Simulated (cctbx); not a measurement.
## Diagnosing a refinement

Cell a = 8.5010 Å, b = 8.5010 Å, c = 8.5010 Å, α = 90.00°, β = 90.00°, γ = 90.00°; space group Pm-3m (no. 221).

The data are simulated with cctbx, not measured: Cu Kα, λ = 1.54184 Å, to d = 0.8 Å, 50 % of the full sphere, strongest reflection 40000 counts, noise from counting, a 6 % proportional error and a noise floor of 2 counts (s.d.); no absorption.

An anisotropic refinement with weights 1/σ² prints:

```text
Rint 0.048, 163 unique reflections to 0.81 A
cycle     R1     wR2    GooF  max shift (A)
   1  0.3076  0.6562  31.324   0.01831
   3  0.2850  0.5475  26.136   0.00002
final R1 0.2850 wR2 0.5475 GooF 26.136  parameters 12  data/parameter 13.6
atom        x        y        z      Ueq    occ   su(xyz)  su(Uiso or U11)
Hg1    0.50000  0.50000  0.50000  -0.0121  1.000  0.00000  0.0034  NPD
Zn1    0.73257  0.73257  0.50000  -0.0072  1.000  0.00100  0.0041  NPD
Zn2    0.65450  0.65450  0.00000  -0.0092  1.000  0.00076  0.0039  NPD
Zn3    0.84872  0.84872  0.84872  -0.0120  1.000  0.00073  0.0035  NPD
difference map: max 94.92 min -8.10 rms 5.24
Q1    0.5000  0.5000  0.5000    1  105.12  0.00 A from Hg1
Q2    0.0000  0.0000  0.5000    3   88.10  3.22 A from Zn1
Q3    0.0000  0.3398  0.3398   12   41.22  0.07 A from Zn2
Q4    0.2591  0.2591  0.5000   12   38.41  0.10 A from Zn1
Q5    0.1509  0.1509  0.1509    8   35.31  0.01 A from Zn3
Q6    0.0000  0.0000  0.0000    1    6.68  2.23 A from Zn3
```

Q: Accept it or mend it, and why?

Mend it. The fault: an atom left out, Ca at (1/2, 0, 0). Against the right model at the same level, R1 goes from 0.0095 to 0.2850 and GooF from 0.95 to 26.14, U of Zn1 shrinks from 0.0112 to -0.0072 Å², U of Zn2 shrinks from 0.0084 to -0.0092 Å², U of Zn3 shrinks from 0.0078 to -0.0120 Å², U of Hg1 shrinks from 0.0073 to -0.0121 Å², the top difference peak, 105.1 e/Å³, lies on Hg1 and Hg1, Zn1, Zn2 and Zn3 go non-positive-definite. Q2 is the missing atom. With scattering power missing, scale and phases suffer, so peaks may also grow on the heavy atoms.

The compound is Ca3Zn32Hg. The right model at the same level gives:

```text
Rint 0.048, 163 unique reflections to 0.81 A
cycle     R1     wR2    GooF  max shift (A)
   1  0.0115  0.0316   1.518   0.00025
   2  0.0095  0.0198   0.952   0.00000
final R1 0.0095 wR2 0.0198 GooF 0.952  parameters 14  data/parameter 11.6
atom        x        y        z      Ueq    occ   su(xyz)  su(Uiso or U11)
Hg1    0.50000  0.50000  0.50000   0.0073  1.000  0.00000  0.0001
Zn1    0.73409  0.73409  0.50000   0.0112  1.000  0.00003  0.0001
Zn2    0.65573  0.65573  0.00000   0.0084  1.000  0.00002  0.0001
Zn3    0.84949  0.84949  0.84949   0.0078  1.000  0.00002  0.0001
Ca1    0.50000  0.00000  0.00000   0.0141  1.000  0.00000  0.0004
difference map: max 0.46 min -0.37 rms 0.09
Q1    0.0603  0.0603  0.0603    8    0.48  1.33 A from Zn3
Q2    0.4186  0.4186  0.4186    8    0.40  1.20 A from Hg1
Q3    0.1994  0.1994  0.4283   24    0.34  1.01 A from Zn1
Q4    0.0000  0.0000  0.4030    6    0.34  0.82 A from Ca1
Q5    0.0563  0.1539  0.1539   24    0.30  0.80 A from Zn3
Q6    0.2706  0.5000  0.5000    6    0.24  1.95 A from Hg1
```

The model was made for the exercise: a known structure type with other elements put in, its volume estimated, not relaxed; displacement parameters are assumed.

Wall times of the underlying runs (cctbx, Ca3Zn32Hg), all on 1 thread of Arm Neoverse V2, shared host:

| run | wall time |
| --- | --- |
| refinement | 0.33 s |
| refinement (altered settings) | 0.4 s |

[Middle refinement cycles are left out of these outputs.]

[Logs are printed without paths, hosts, clocks, repeated set-up lines and the standing remarks that a program may print on its own settings, such as how far it seeks lower states.]
